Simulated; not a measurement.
# SiGe2 (model cell, started as cuprite): from the cell to its phonons

Task: relax SiGe2 (model cell, started as cuprite), then find its harmonic phonons.

Main program and level: unnamed code; DFT r2SCAN, scalar-relativistic, plane waves, PAW.

The structure was built from a prototype and need not be the compound's stable phase.

**1. Set-up**

Symmetry: Pn-3m, No. 224, cubic system. The conventional cell has a = 5.792 Å, b = 5.792 Å, c = 5.792 Å, α = 90.00°, β = 90.00°, γ = 90.00°. Nearest to Si lie 4 Ge at 2.51 Å. Nearest to Ge lie 2 Si at 2.51 Å. Farther neighbours are not listed.

**2. Relaxation, k-mesh 6×6×6**

The cell and atoms are relaxed, since residual forces and stress would shift the frequencies.

Input file input.yaml:

```yaml
crystal:
  lattice:
    - [5.79198, 0.0, 0.0]
    - [0.0, 5.79198, 0.0]
    - [0.0, 0.0, 5.79198]
  atoms:
    - { symbol: Si, position: [0.0, 0.0, 0.0] }
    - { symbol: Si, position: [0.5, 0.5, 0.5] }
    - { symbol: Ge, position: [0.25, 0.25, 0.25] }
    - { symbol: Ge, position: [0.75, 0.75, 0.25] }
    - { symbol: Ge, position: [0.75, 0.25, 0.75] }
    - { symbol: Ge, position: [0.25, 0.75, 0.75] }
kpoints:
  mp_grid: { grid: [6, 6, 6] }
hamiltonian:
  xc: r2scan
scf:
  occupations: { method: gaussian, width: 0.1 }
output:
  forces: true
  stress: true
  eigenvalues: true
relax:
  adjacent_minimum: "off"
  f_tol: 0.005
  max_steps: 80
  cell: { stress_tol: 0.05 }
```

Started as:

```bash
$ dft run input.yaml --threads 8 --pin off --max-ram 14336MiB --backend cpu --events-out ev --progress --plain --runs-dir out
```

Numbers of over 12 decimals in the logs are rounded to 6 here.

The program printed:

```text
Engine: dft, aarch64-unknown-linux-gnu
Pseudopotentials: kind: paw
Pseudopotential: Si, paw, valence charge 4, recommended cutoff 500 eV (meta_gga), Si.paw
Pseudopotential: Ge, paw, valence charge 14, recommended cutoff 500 eV (meta_gga), Ge.paw
Functional definition: r2SCAN
  parameter k0 = 0.174
  parameter k1 = 0.065
  parameter a1 = 4.9479
  exchange = r2scan_x(k0 = k0, k1 = k1, a1 = a1)
  correlation = r2scan_c
Crystal: 6 atoms, lattice volume = 194.304 Å³
Basis set: ecut = 500 eV, 4945 PW (Γ), exchange–correlation on 180×180×180 points (64 copies of the dense FFT grid, shifted against one another)
Bands: 39, of which v1, the nominal top of the filled ones, is band 32 counted from 1 (31 counted from 0)
Symmetry: 48 space group operations
Space group: Pn-3m (ITA 224), of the structure as read, at distance tolerance 5.8e-5 Å
k-points: 20 of 216
Non-local potential: Si, projectors of the file, l = 0: 2, l = 1: 2, l = 2: 2
Non-local potential: Ge, projectors of the file, l = 0: 2, l = 1: 2, l = 2: 3, l = 3: 1
PAW form: soft (Blöchl's): semilocal exchange-correlation on the pseudo side does not see the compensation charge
PAW frozen core: Si, regenerated for the run's functional (the file was generated under x = pbe(κ = 0.804, μ = 0.219515), c = pbe(β = 0.066725))
PAW frozen core: Ge, regenerated for the run's functional (the file was generated under x = pbe(κ = 0.804, μ = 0.219515), c = pbe(β = 0.066725))
PAW one-centre angular grid: Si, 302 points (default); XC on 160 Gauss nodes
PAW one-centre angular grid: Ge, 590 points (default); XC on 160 Gauss nodes
Initial density: superposition of atomic densities (neutral atoms: chi_scale 0, normalization atom), corrected by the library's trained network
Initial wavefunctions: pseudopotential atomic-orbital guess
Functional: x = r2scan, c = r2scan; τ floored in thin density (d = 2e-4 eV/Å³)
SCF iter   1: F=—  HF=-18482.231024 eV  |F-HF|=—  |Δ(HF+E_count)|=         —  Δρ=5.44e-3  dr2=6.24e-2  dr2_τ=3.48e-3  ethr=1.77e-3  ⟨swp⟩=7.8  Hψ=3266  notcnv=0
preconditioner: auto → Kerker (q_TF=auto, 2.267 Å⁻¹)  [metal: Δε(μ)=0.091 eV  Ē_g=6.495 eV  σ=0.100 eV  W_gap=0.42  n_scr=32 (ndim 8)  ℏωp=13.1 eV  f_vac=0.001  D(μ)=4.59/eV (n_scr^D=26)]
SCF iter   2: F=—  HF=-18482.248310 eV  |F-HF|=—  |Δ(HF+E_count)|=   1.73e-2  Δρ=2.33e-3  dr2=1.87e-2  dr2_τ=6.25e-5  ethr=9.76e-5  ⟨swp⟩=2.0  Hψ=1691  notcnv=0  defer=29
SCF iter   3: F=—  HF=-18482.245651 eV  |F-HF|=—  |Δ(HF+E_count)|=   2.66e-3  Δρ=1.37e-3  dr2=5.61e-3  dr2_τ=3.30e-5  ethr=2.93e-5  ⟨swp⟩=2.4  Hψ=930  notcnv=0  defer=29
SCF iter   4: F=—  HF=-18482.244924 eV  |F-HF|=—  |Δ(HF+E_count)|=   7.27e-4  Δρ=2.46e-4  dr2=1.53e-4  dr2_τ=8.84e-7  ethr=8.77e-6  ⟨swp⟩=2.0  Hψ=976  notcnv=0  defer=29
SCF iter   5: F=—  HF=-18482.245066 eV  |F-HF|=—  |Δ(HF+E_count)|=   1.42e-4  Δρ=8.24e-5  dr2=2.69e-5  dr2_τ=9.01e-8  ethr=2.38e-7  ⟨swp⟩=2.0  Hψ=992  notcnv=0  defer=29
SCF iter   6: F=—  HF=-18482.245072 eV  |F-HF|=—  |Δ(HF+E_count)|=   6.74e-6  Δρ=1.98e-5  dr2=1.29e-6  dr2_τ=1.65e-8  ethr=4.21e-8  ⟨swp⟩=3.0  Hψ=1430  notcnv=0  defer=29
SCF iter   7: F=-18482.245073 eV  HF=-18482.245073 eV  |F-HF|=9.00e-8  |Δ(HF+E_count)|=   9.72e-7  Δρ=5.66e-6  dr2=7.15e-8  dr2_τ=3.67e-10  ethr=1.56e-10  ⟨swp⟩=9.6  Hψ=3891  notcnv=0
SCF 1 converged in 7 iterations: F = -18482.245073 eV  dr2 = 7.15e-8
  greatest PAW one-centre occupation: 0.998 electrons in one spin orbital (limit 2), on the Ge atom at site 5 (counted from 0), in its partial waves of l = 2
relax step   1: F+E_penalty+E_count = -18482.24507339 eV  Δ(F+E_penalty+E_count) = +0.000e0 eV  max|allowed force component| = 3.084e-18 eV/Å  Δτ_max = 0.0000 Å  P = -6.578 GPa  Ω = 194.304 Å³  (7 SCF iters, dr2 threshold 1.00e-7 eV, accepted)
Crystal: 6 atoms, lattice volume = 167.250 Å³
Basis set: ecut = 500 eV, 4169 PW (Γ), exchange–correlation on 180×180×180 points (64 copies of the dense FFT grid, shifted against one another)
Initial density: handed on by an earlier stage of this run
Initial wavefunctions: those handed on with the density
iter 1 solved again at ethr=6.83e-5 eV; its pass at ethr=3.10e-3 eV (dr2=4.37e-2 eV) is discarded
SCF iter   1: F=—  HF=-18482.944168 eV  |F-HF|=—  |Δ(HF+E_count)|=         —  Δρ=5.36e-3  dr2=4.62e-2  dr2_τ=7.06e-2  ethr=6.83e-5  ⟨swp⟩=1.9  Hψ=3966  notcnv=0
preconditioner: auto → Kerker (q_TF=auto, 2.325 Å⁻¹)  [metal: Δε(μ)=0.097 eV  Ē_g=7.187 eV  σ=0.100 eV  W_gap=0.42  n_scr=32 (ndim 8)  ℏωp=14.1 eV  f_vac=0.000  D(μ)=2.98/eV (n_scr^D=18)]
SCF iter   2: F=—  HF=-18483.219275 eV  |F-HF|=—  |Δ(HF+E_count)|=   2.75e-1  Δρ=3.80e-3  dr2=2.32e-2  dr2_τ=6.13e-5  ethr=6.83e-5  ⟨swp⟩=2.0  Hψ=1160  notcnv=0
SCF iter   3: F=—  HF=-18483.220162 eV  |F-HF|=—  |Δ(HF+E_count)|=   8.87e-4  Δρ=7.20e-4  dr2=1.56e-3  dr2_τ=2.87e-5  ethr=3.62e-5  ⟨swp⟩=3.0  Hψ=1450  notcnv=0
SCF iter   4: F=—  HF=-18483.219683 eV  |F-HF|=—  |Δ(HF+E_count)|=   4.79e-4  Δρ=5.00e-4  dr2=4.61e-4  dr2_τ=3.86e-6  ethr=2.44e-6  ⟨swp⟩=2.0  Hψ=1420  notcnv=0
SCF iter   5: F=—  HF=-18483.219827 eV  |F-HF|=—  |Δ(HF+E_count)|=   1.44e-4  Δρ=1.58e-4  dr2=8.59e-5  dr2_τ=4.00e-7  ethr=7.21e-7  ⟨swp⟩=2.0  Hψ=1020  notcnv=0
SCF iter   6: F=—  HF=-18483.219841 eV  |F-HF|=—  |Δ(HF+E_count)|=   1.43e-5  Δρ=6.43e-5  dr2=9.31e-6  dr2_τ=6.78e-8  ethr=1.34e-7  ⟨swp⟩=3.0  Hψ=1445  notcnv=0
SCF iter   7: F=—  HF=-18483.219852 eV  |F-HF|=—  |Δ(HF+E_count)|=   1.07e-5  Δρ=2.47e-5  dr2=7.61e-7  dr2_τ=1.24e-8  ethr=1.45e-8  ⟨swp⟩=2.0  Hψ=1020  notcnv=0
SCF iter   8: F=-18483.219853 eV  HF=-18483.219852 eV  |F-HF|=8.90e-8  |Δ(HF+E_count)|=   7.90e-7  Δρ=7.73e-6  dr2=6.09e-8  dr2_τ=1.44e-9  ethr=9.37e-10  ⟨swp⟩=6.4  Hψ=2996  notcnv=0
SCF 2 converged in 8 iterations: F = -18483.219853 eV  dr2 = 6.09e-8
  greatest PAW one-centre occupation: 0.998 electrons in one spin orbital (limit 2), on the Ge atom at site 2 (counted from 0), in its partial waves of l = 2
relax step   2: F+E_penalty+E_count = -18483.21985255 eV  Δ(F+E_penalty+E_count) = -9.748e-1 eV  max|allowed force component| = 2.274e-17 eV/Å  Δτ_max = 0.0000 Å  P = -4.336 GPa  Ω = 167.250 Å³  energy of the carried Pulay correction = +4.594e-3 eV  (8 SCF iters, dr2 threshold 6.00e-7 eV, accepted)
Crystal: 6 atoms, lattice volume = 142.831 Å³
Basis set: ecut = 500 eV, 3695 PW (Γ), exchange–correlation on 180×180×180 points (64 copies of the dense FFT grid, shifted against one another)
iter 1 solved again at ethr=1.36e-4 eV; its pass at ethr=3.10e-3 eV (dr2=8.72e-2 eV) is discarded
SCF iter   1: F=—  HF=-18483.207092 eV  |F-HF|=—  |Δ(HF+E_count)|=         —  Δρ=7.48e-3  dr2=9.16e-2  dr2_τ=8.69e-2  ethr=1.36e-4  ⟨swp⟩=1.4  Hψ=3882  notcnv=0
preconditioner: auto → Kerker (q_TF=auto, 2.387 Å⁻¹)  [metal: Δε(μ)=0.044 eV  Ē_g=7.872 eV  σ=0.100 eV  W_gap=0.24  n_scr=26 (ndim 8)  ℏωp=15.2 eV  f_vac=0.000  D(μ)=2.25/eV (n_scr^D=6)]
SCF iter   2: F=—  HF=-18483.503212 eV  |F-HF|=—  |Δ(HF+E_count)|=   2.96e-1  Δρ=5.12e-3  dr2=4.26e-2  dr2_τ=8.24e-5  ethr=1.36e-4  ⟨swp⟩=2.0  Hψ=1160  notcnv=0
SCF iter   3: F=—  HF=-18483.500856 eV  |F-HF|=—  |Δ(HF+E_count)|=   2.36e-3  Δρ=9.78e-4  dr2=2.11e-3  dr2_τ=3.71e-5  ethr=6.66e-5  ⟨swp⟩=2.0  Hψ=1141  notcnv=0
SCF iter   4: F=—  HF=-18483.500305 eV  |F-HF|=—  |Δ(HF+E_count)|=   5.52e-4  Δρ=6.07e-4  dr2=5.60e-4  dr2_τ=5.33e-6  ethr=3.30e-6  ⟨swp⟩=2.0  Hψ=1418  notcnv=0
SCF iter   5: F=—  HF=-18483.500346 eV  |F-HF|=—  |Δ(HF+E_count)|=   4.12e-5  Δρ=2.06e-4  dr2=1.12e-4  dr2_τ=7.51e-7  ethr=8.75e-7  ⟨swp⟩=3.0  Hψ=1439  notcnv=0
SCF iter   6: F=—  HF=-18483.500390 eV  |F-HF|=—  |Δ(HF+E_count)|=   4.42e-5  Δρ=7.06e-5  dr2=8.41e-6  dr2_τ=6.02e-8  ethr=1.75e-7  ⟨swp⟩=3.0  Hψ=1410  notcnv=0
SCF iter   7: F=-18483.500402 eV  HF=-18483.500402 eV  |F-HF|=2.00e-7  |Δ(HF+E_count)|=   1.21e-5  Δρ=1.78e-5  dr2=3.48e-7  dr2_τ=5.67e-9  ethr=9.37e-10  ⟨swp⟩=4.7  Hψ=3679  notcnv=0
SCF 3 converged in 7 iterations: F = -18483.500402 eV  dr2 = 3.48e-7
  greatest PAW one-centre occupation: 0.998 electrons in one spin orbital (limit 2), on the Ge atom at site 4 (counted from 0), in its partial waves of l = 2
relax step   3: F+E_penalty+E_count = -18483.50040234 eV  Δ(F+E_penalty+E_count) = -2.805e-1 eV  max|allowed force component| = 3.797e-17 eV/Å  Δτ_max = 0.0000 Å  P = +1.856 GPa  Ω = 142.831 Å³  energy of the carried Pulay correction = +9.376e-3 eV  (7 SCF iters, dr2 threshold 6.00e-7 eV, accepted)
[...]
relax step   4: F+E_penalty+E_count = -18483.52663700 eV  Δ(F+E_penalty+E_count) = -2.623e-2 eV  max|allowed force component| = 2.896e-17 eV/Å  Δτ_max = 0.0000 Å  P = -0.283 GPa  Ω = 148.675 Å³  energy of the carried Pulay correction = +8.169e-3 eV  (7 SCF iters, dr2 threshold 6.00e-7 eV, accepted)
[...]
relax step   5: F+E_penalty+E_count = -18483.52754870 eV  Δ(F+E_penalty+E_count) = -9.117e-4 eV  max|allowed force component| = 1.850e-17 eV/Å  Δτ_max = 0.0000 Å  P = +0.003 GPa  Ω = 147.832 Å³  energy of the carried Pulay correction = +8.341e-3 eV  (6 SCF iters, dr2 threshold 2.01e-7 eV, accepted)
Basis set: ecut = 500 eV, 3743 PW (Γ), exchange–correlation on 160×160×160 points (64 copies of the dense FFT grid, shifted against one another)
Initial wavefunctions: pseudopotential atomic-orbital guess (no wavefunctions were taken with the density)
iter 1 solved again at ethr=1.11e-7 eV; its pass at ethr=3.10e-3 eV (dr2=7.08e-5 eV) is discarded
SCF iter   1: F=—  HF=-18483.522563 eV  |F-HF|=—  |Δ(HF+E_count)|=         —  Δρ=1.54e-4  dr2=5.51e-6  dr2_τ=2.39e-5  ethr=1.11e-7  ⟨swp⟩=3.3  Hψ=5578  notcnv=0
preconditioner: auto → Kerker (q_TF=auto, 2.373 Å⁻¹)  [metal: Δε(μ)=0.105 eV  Ē_g=7.628 eV  σ=0.100 eV  W_gap=0.48  n_scr=26 (ndim 8)  ℏωp=15.0 eV  f_vac=0.000  D(μ)=2.29/eV (n_scr^D=6)]
SCF iter   2: F=—  HF=-18483.522600 eV  |F-HF|=—  |Δ(HF+E_count)|=   3.74e-5  Δρ=1.09e-4  dr2=5.33e-6  dr2_τ=4.81e-7  ethr=8.62e-9  ⟨swp⟩=2.0  Hψ=1418  notcnv=0
SCF iter   3: F=—  HF=-18483.522609 eV  |F-HF|=—  |Δ(HF+E_count)|=   9.02e-6  Δρ=3.24e-5  dr2=5.00e-7  dr2_τ=5.59e-8  ethr=8.33e-9  ⟨swp⟩=2.2  Hψ=1118  notcnv=0
SCF iter   4: F=—  HF=-18483.522610 eV  |F-HF|=—  |Δ(HF+E_count)|=   4.01e-7  Δρ=5.25e-6  dr2=2.00e-8  dr2_τ=4.08e-10  ethr=7.81e-10  ⟨swp⟩=2.0  Hψ=1418  notcnv=0
SCF iter   5: F=—  HF=-18483.522610 eV  |F-HF|=—  |Δ(HF+E_count)|=   3.45e-8  Δρ=6.28e-7  dr2=3.88e-10  dr2_τ=2.89e-11  ethr=3.13e-11  ⟨swp⟩=2.0  Hψ=1418  notcnv=0
SCF iter   6: F=—  HF=-18483.522610 eV  |F-HF|=—  |Δ(HF+E_count)|=  6.98e-10  Δρ=2.11e-7  dr2=7.60e-11  dr2_τ=6.25e-13  ethr=1.00e-12  ⟨swp⟩=6.0  Hψ=3105  notcnv=0
SCF iter   7: F=-18483.522610 eV  HF=-18483.522610 eV  |F-HF|=2.18e-11  |Δ(HF+E_count)|=  7.28e-11  Δρ=5.85e-8  dr2=8.59e-12  dr2_τ=4.14e-14  ethr=1.00e-12  ⟨swp⟩=4.0  Hψ=2373  notcnv=0
SCF 6 converged in 7 iterations: F = -18483.522610 eV  dr2 = 8.59e-12
  greatest PAW one-centre occupation: 0.998 electrons in one spin orbital (limit 2), on the Ge atom at site 3 (counted from 0), in its partial waves of l = 2
relax step   6: F+E_penalty+E_count = -18483.52260978 eV  Δ(F+E_penalty+E_count) = +4.939e-3 eV  max|allowed force component| = 1.465e-17 eV/Å  Δτ_max = 0.0000 Å  P = -0.022 GPa  Ω = 147.832 Å³  stress off target by 2.15e-2 GPa  SCF on the basis re-selected at this cell (its energy is not comparable with the rows above)  (7 SCF iters)
basis re-selected at this cell: Δ(F+E_penalty+E_count) = +4.939e-3 eV, ΔP = -0.025 GPa vs the last step (what re-selecting the basis moved, of the pressure what is left beyond the Pulay correction that the steps carried, after the strain that the cell walked since its last selection, with what the two solves' SCF thresholds leave and, on support functions, any second-order correction that the steps lacked; it is no measure of the basis error at this ecutwfc). The dense FFT grid was sized anew with the basis: this SCF ran on 40×40×40 points, the steps before it on 45×45×45, so part of this shift can come from that change (see relax.cell in the input reference). [rest of the remark cut]
SCF converged after 7 iterations
Free energy (F): -18483.522610 eV
Harris-Foulkes:  -18483.522610 eV  (|F-HF|=2.18e-11)
Internal energy: -18483.511155 eV  (E = F + TS)
E sigma→0 (E₀):  -18483.516882 eV
Entropy (-TS):   -0.011455 eV (-1.909 meV/atom)
Fermi energy:    6.382842 eV
--- Per-component energies (eV) ---
  E_band       = -746.434744
  E_kinetic    = 518.116750
  E_local      = -10410.296483  (includes V_loc(G=0)·N_el)
  E_nonlocal   = 1721.073665
  E_hartree    = 4530.259499
  E_xc         = -374.784963
  E_vxc        = -365.588767  (∫ρ·V_xc dr)
  E_paw        = -9165.722539  (= ΣΔE_a)
  E_vpaw       = -1290.097840  (= ΣTr[D̂ρ^β])
  E_aug_tail   = 0.000093  (compensation charges beyond the density's cutoff)
  E_vtau       = 19.838976  (kinetic-family band-sum trace: ∫τ·v_τ [+ j·A + Jᵃ·Aᵃ] dr)
  E_ewald      = -5297.661248
  E_core_change = -4.495929  (= ΣΔE_core)
  E_smearing   = -0.011455  (= −TS)
  E_closure    = 0.000000  (closes the sum)
  Σ components = -18483.522610   (vs F -18483.522610, Δ=0.00e0)
--- Forces (eV/Å), atoms counted from 1 ---
  atom   1  Si    -0.00000000     0.00000000    -0.00000000
  atom   2  Si     0.00000000    -0.00000000     0.00000000
  atom   3  Ge    -0.00000000    -0.00000000    -0.00000000
  atom   4  Ge     0.00000000     0.00000000     0.00000000
  atom   5  Ge     0.00000000    -0.00000000    -0.00000000
  atom   6  Ge     0.00000000    -0.00000000    -0.00000000
  max |Σ_I F_I| component: 2.31e-18 eV/Å
--- Stress (GPa, compression-positive) ---
       -0.021537      -0.000000      -0.000000
        0.000000      -0.021537      -0.000000
       -0.000000      -0.000000      -0.021537
  P = ⅓ Tr σ = -0.0215 GPa (-0.215 kbar)
--- Band table (eV; the first three rows and the last of 20) ---
  k-point 0: bands = [... 28 lower, 3.5439, 3.5439, 4.8496, 7.4565, 7.4565, 7.4565, 8.1011, 8.1011, ... 3 higher]
  k-point 1: bands = [... 28 lower, 3.6929, 3.8812, 5.6078, 6.8638, 6.8812, 6.8812, 8.2420, 8.2531, ... 3 higher]
  k-point 2: bands = [... 28 lower, 4.1357, 4.7607, 5.8122, 6.5998, 6.5998, 6.7302, 7.4015, 7.5548, ... 3 higher]
  k-point 19: bands = [... 28 lower, 5.7842, 5.7842, 5.7842, 6.6889, 8.2737, 8.2737, 9.1066, 9.1066, ... 3 higher]
--- Relaxed structure (5 steps of the walk, 5 accepted, 1 SCFs on fresh bases) ---
  F+E_penalty+E_count = -18483.52260978 eV   max|allowed force component| = 1.465e-17 eV/Å   (the final SCF, on the basis selected at the relaxed cell)
  cell:  # Å, volume = 147.8324 Å³
    - [5.287575, 0, 0]
    - [0, 5.287575, 0]
    - [0, 0, 5.287575]
  atoms:
    - { symbol: Si, position: [0, 0, 0] }
    - { symbol: Si, position: [0.500000, 0.500000, 0.500000] }
    - { symbol: Ge, position: [0.250000, 0.250000, 0.250000] }
    - { symbol: Ge, position: [0.75, 0.75, 0.250000] }
    - { symbol: Ge, position: [0.75, 0.250000, 0.75] }
    - { symbol: Ge, position: [0.250000, 0.75, 0.75] }
```

It took 31 s on 8 threads of Arm Neoverse N1, shared host; peak memory 1.2 GiB; 3.9 min of CPU time.

Step by step:

```csv
step,energy less that of the first step (eV),largest force component (eV/Å),pressure (GPa),volume (Å³)
1,0.0000,0.0000,-6.58,194.30
2,-0.9748,0.0000,-4.34,167.25
3,-1.2553,0.0000,1.86,142.83
4,-1.2816,0.0000,-0.28,148.68
5,-1.2825,0.0000,0.00,147.83
6*,-1.2775,0.0000,-0.02,147.83
```

Relaxation steps marked * repeat the geometry before them on a plane-wave basis chosen anew for their cell, so energy and pressure can jump there.

The run keeps the 48 symmetry operations that it works with, so distortions that break them were not tested.

```csv
"conventional cell, symmetrised",before,after,change
a (Å),5.792,5.288,-8.7 %
b (Å),5.792,5.288,-8.7 %
c (Å),5.792,5.288,-8.7 %
volume (Å³/atom),32.38,24.64,-23.9 %
```

The relaxed structure:

```xyz
6
Lattice="5.2876 0.0000 0.0000 0.0000 5.2876 0.0000 0.0000 0.0000 5.2876" Properties=species:S:1:pos:R:3 pbc="T T T"
Si    0.0000    0.0000    0.0000
Si    2.6438    2.6438    2.6438
Ge    1.3219    1.3219    1.3219
Ge    3.9657    3.9657    1.3219
Ge    3.9657    1.3219    3.9657
Ge    1.3219    3.9657    3.9657
```

This step gave:

| Quantity | Value |
| --- | --- |
| pressure | -0.02154 GPa |
| volume per atom | 24.64 Å³ |
| gap on the k-mesh | 0 eV |

In this step the volume went from 32.38 to 24.64 Å³/atom.

**3. Relaxation, k-mesh 8×8×8**

The relaxation is repeated from its end, on the mesh and smearing that suit the cell and gap now reached.

input.yaml, the sections that differ from step 2:

```yaml
crystal:
  lattice:
    - [5.2875750615, 0.0, 0.0]
    - [0.0, 5.2875750615, 0.0]
    - [0.0, 0.0, 5.2875750615]
  atoms:
    - { symbol: Si, position: [0.0, 0.0, 0.0] }
    - { symbol: Si, position: [0.5, 0.5, 0.5] }
    - { symbol: Ge, position: [0.25, 0.25, 0.25] }
    - { symbol: Ge, position: [0.75, 0.75, 0.25] }
    - { symbol: Ge, position: [0.75, 0.25, 0.75] }
    - { symbol: Ge, position: [0.25, 0.75, 0.75] }
kpoints:
  mp_grid: { grid: [8, 8, 8] }
output:
  forces: true
  stress: true
  eigenvalues: true
  write_density: true
  write_potential: true
  elf: true
  volumetric_format: npy
# hamiltonian, scf, relax: as in step 2
```

The program printed:

```text
[...]
Crystal: 6 atoms, lattice volume = 147.832 Å³
Basis set: ecut = 500 eV, 3743 PW (Γ), exchange–correlation on 160×160×160 points (64 copies of the dense FFT grid, shifted against one another)
Bands: 39, of which v1, the nominal top of the filled ones, is band 32 counted from 1 (31 counted from 0)
Symmetry: 48 space group operations
[...]
k-points: 35 of 512
[...]
cell:  # Å, volume = 147.8324 Å³
    - [5.2875750615, 0.0, 0.0]
    - [0.0, 5.2875750615, 0.0]
    - [0.0, 0.0, 5.2875750615]
  atoms:
    - { symbol: Si, position: [0.0, 0.0, 0.0] }
    - { symbol: Si, position: [0.500000, 0.500000, 0.500000] }
    - { symbol: Ge, position: [0.250000, 0.250000, 0.250000] }
    - { symbol: Ge, position: [0.750000, 0.750000, 0.250000] }
    - { symbol: Ge, position: [0.750000, 0.250000, 0.750000] }
    - { symbol: Ge, position: [0.250000, 0.750000, 0.750000] }
[key lines of the parts left out:]
SCF converged after 5 iterations
Free energy (F): -18483.472785 eV
Fermi energy:    6.470793 eV
P = ⅓ Tr σ = 0.0231 GPa (0.231 kbar)
```

The job ended after 15 s (8 threads; peak memory 1.1 GiB).

Little changed from the start: no atom moved by 0.005 Å and no cell edge by 0.1 %.

This step gave:

```
pressure : 0.02307 GPa
```

In this step the volume went from 24.64 to 24.64 Å³/atom.

(Continued in part 2 of 2.)

[Logs are printed without paths, hosts, clocks, repeated set-up lines and the standing remarks that a program may print on its own settings, such as how far it seeks lower states.]

[Hosts, paths, dates, database ids (printed as entryN), source tags and the programs' standing remarks are cut or masked in the printed files.]
